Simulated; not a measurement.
# InP monolayer under biaxial strain in the plane of the sheet, part 2 of 2

Wanted: the shifts of the zone-centre modes of InP monolayer with strain.

DFT PBE, scalar-relativistic, plane waves, PAW; PAW set soft_1.

So far, highest optical mode at the zone centre (no LO-TO term) (cm⁻¹): step 4 (modes at rest) 333.

### 6. Zone-centre modes of the member: biaxial strain of +4 % in the plane of the sheet

The zone-centre modes follow for biaxial strain of +4 % in the plane of the sheet.

File input.yaml:

```yaml
crystal:
  lattice:
    - [4.3913794859, 0.0, 0.0]
    - [-2.195689743, 3.8030461925, 0.0]
    - [0.0, 0.0, 24.8]
  atoms:
    - { symbol: In, position: [0.3333333333, 0.6666666667, 0.4111009482] }
    - { symbol: P, position: [0.6666666667, 0.3333333333, 0.3953506647] }
  periodic: [true, true, false]
kpoints:
  mp_grid: { grid: [9, 9, 1] }
hamiltonian:
  xc: pbe
  pseudopotentials: { kind: paw, paw: { folder: soft_1 } }
scf:
  occupations: { method: gaussian, width: 0.02 }
output:
  eigenvalues: true
phonons:
  method: dfpt
```

Launch:

```bash
> dft run input.yaml --threads 4 --pin off --max-ram 16384MiB --backend cpu --events-out ev --progress --plain --runs-dir out
```

The job ended after 18 s (4 threads of Arm Neoverse V2, shared host; peak memory 1 GiB).

This step gave:

```
sum-rule residual before enforcement                    : 3.64e-5 eV/Å²
highest optical mode at the zone centre (no LO-TO term) : 286.7 cm⁻¹
lowest optical zone-centre mode                         : 109.5 cm⁻¹
```

Without the LO-TO term. Patterns of degenerate modes are one choice out of their space. Modes at Γ, with each element's share of the kinetic energy:

| mode | frequency (cm⁻¹) | symmetry | In % | P % |
| --- | --- | --- | --- | --- |
| 1 | 0.0 | acoustic | 79 | 21 |
| 2 | 0.0 | acoustic | 79 | 21 |
| 3 | 0.0 | acoustic | 79 | 21 |
| 4 | 109.5 | A1 | 21 | 79 |
| 5 | 286.7 | E | 21 | 79 |
| 6 | 286.7 | E | 21 | 79 |

The lowest optical mode is real, 109 cm⁻¹, and the highest lies at 286.7 cm⁻¹.

### 7. Relaxation of a member: biaxial strain of -3 % in the plane of the sheet

The cell takes a biaxial strain of -3 % in the plane of the sheet. The cell is held, and the atoms relax in it.

input.yaml, the sections that differ from step 6:

```yaml
crystal:
  lattice:
    - [4.0958058667, 0.0, 0.0]
    - [-2.0479029333, 3.5470719295, 0.0]
    - [0.0, 0.0, 24.8]
  atoms:
    - { symbol: In, position: [0.3333333333, 0.6666666667, 0.4147046735] }
    - { symbol: P, position: [0.6666666667, 0.3333333333, 0.3917469394] }
  periodic: [true, true, false]
output:
  forces: true
  stress: true
  eigenvalues: true
relax:
  adjacent_minimum: "off"
  f_tol: 0.001
  max_steps: 60
# kpoints, hamiltonian, scf: as in step 6
# phonons: removed
```

It took 6.4 s on 4 threads; peak memory 0.57 GiB; 23 s of CPU time.

Step by step:

| step | energy less that of the first step (eV) | largest force component (eV/Å) |
| --- | --- | --- |
| 1 | 0.0000 | 0.0908 |
| 2 | -0.0017 | 0.0381 |
| 3 | -0.0020 | 0.0028 |
| 4 | -0.0020 | 0.0001 |

The run keeps the 6 symmetry operations that it works with, so distortions that break them were not tested.

The atoms that moved most (Å):

| atom | dx | dy | dz | length |
| --- | --- | --- | --- | --- |
| In1 | 0.000 | 0.000 | 0.022 | 0.022 |
| P2 | 0.000 | 0.000 | -0.022 | 0.022 |

Final coordinates:

```xyz
2
Lattice="4.0958 0.0000 0.0000 -2.0479 3.5471 0.0000 0.0000 0.0000 24.8000" Properties=species:S:1:pos:R:3
In    0.0000    2.3647   10.3065
P     2.0479    1.1824    9.6935
```

This step gave:

```
gap on the k-mesh : 1.602 eV
area per atom     : 7.264 Å²
```

The largest force component left is 0.12 meV/Å.

### 8. Modes of this member: biaxial strain of -3 % in the plane of the sheet

The zone-centre modes follow for biaxial strain of -3 % in the plane of the sheet.

input.yaml, the sections that differ from step 7:

```yaml
crystal:
  lattice:
    - [4.0958058667, 0.0, 0.0]
    - [-2.0479029333, 3.5470719295, 0.0]
    - [0.0, 0.0, 24.8]
  atoms:
    - { symbol: In, position: [0.3333333333, 0.6666666667, 0.4155862216] }
    - { symbol: P, position: [0.6666666667, 0.3333333333, 0.3908653913] }
  periodic: [true, true, false]
scf:
  occupations: { method: fixed }
output:
  eigenvalues: true
phonons:
  method: dfpt
# kpoints, hamiltonian: as in step 7
# relax: removed
```

The job ended after 14 s (4 threads; peak memory 0.94 GiB).

This step gave:

* sum-rule residual before enforcement: 1.23e-4 eV/Å²
* highest optical mode at the zone centre (no LO-TO term): 358.6 cm⁻¹
* lowest optical zone-centre mode: 158.2 cm⁻¹

Without the LO-TO term. Patterns of degenerate modes are one choice out of their space. The modes at Γ (shares of kinetic energy by element, %):

| mode | frequency (cm⁻¹) | symmetry | In % | P % |
| --- | --- | --- | --- | --- |
| 1 | 0.0 | acoustic | 79 | 21 |
| 2 | 0.0 | acoustic | 79 | 21 |
| 3 | 0.0 | acoustic | 79 | 21 |
| 4 | 158.2 | A1 | 21 | 79 |
| 5 | 358.6 | E | 21 | 79 |
| 6 | 358.6 | E | 21 | 79 |

The lowest optical mode is real, 158 cm⁻¹, and the highest lies at 358.6 cm⁻¹.

Between step 4 and this run (strain -3 %) the value for the highest optical mode at the zone centre (no LO-TO term) moves from 333 cm⁻¹ to 359 cm⁻¹ (+8 %).

### 9. The series together

The members are set side by side, also those not shown above.

Energies are extrapolated to zero smearing, and E0 is that at rest; members with a gap under 0.05 eV are left out; the cell is clamped and the atoms are relaxed. State of the crystal along the series:

| strain (%) | E - E0 (meV/atom) | gap on mesh (eV) |
| --- | --- | --- |
| -3 | 29.41 | 1.602 |
| -2 | 12.96 | 1.504 |
| -1 | 3.208 | 1.276 |
| 0 | 0 | 1.036 |
| 1 | 3.12 | 0.8031 |
| 2 | 12.27 | 0.5834 |
| 3 | 27.07 | 0.3777 |
| 4 | 47.09 | 0.1905 |

Optical modes are counted from below at rest and tracked from member to member by their patterns, and modes that stay within 0.3 cm⁻¹ of each other stand once; labels, where given, are those at rest; members with a gap under 0.05 eV are left out; the cell is clamped and the atoms are relaxed. Optical modes along the series:

| strain (%) | optical mode 1 A1 (cm⁻¹) | optical mode 2 E (cm⁻¹) |
| --- | --- | --- |
| -3 | 158.2 | 358.6 |
| -2 | 147.9 | 351.4 |
| -1 | 138.4 | 343 |
| 0 | 129.9 | 333.5 |
| 1 | 122.5 | 322.9 |
| 2 | 116.8 | 311.4 |
| 3 | 112.3 | 299.3 |
| 4 | 109.5 | 286.7 |

Value and slope at zero strain of a cubic (a lower polynomial where under five rows exist) through the rows within 2 % of rest. Slopes at rest:

| mode | frequency (cm⁻¹) | shift per percent of strain (cm⁻¹) |
| --- | --- | --- |
| optical mode 1 A1 | 129.8 | -7.98 |
| optical mode 2 E | 333.5 | -10.08 |

### 10. What came out

| Quantity | Value |
| --- | --- |
| members | 8 |
| highest optical mode at the zone centre (no LO-TO term), at rest | 333.5 cm⁻¹ |
| optical mode 1 A1, shift per percent | -7.98 cm⁻¹ |
| optical mode 2 E, shift per percent | -10.08 cm⁻¹ |

**Reading.** The fastest shift in the table of slopes is -10.1 cm⁻¹ for each percent (optical mode 2 E). At strain (%) 5 the gap on the mesh is under 0.05 eV, where mesh and smearing no longer suit, so this member is left out. These are harmonic frequencies at zero temperature: anharmonic shifts, linewidths and thermal expansion are left out. The starting cell was built on a prototype and not taken from a measurement. Only the zone centre was solved, so an instability at another wavevector cannot show here. In a sheet the LO-TO splitting vanishes at the zone centre, so no such term is missing here.

[Logs are printed without paths, hosts, clocks, repeated set-up lines and the standing remarks that a program may print on its own settings, such as how far it seeks lower states.]

[Hosts, paths, dates, database ids (printed as entryN), source tags and the programs' standing remarks are cut or masked in the printed files.]
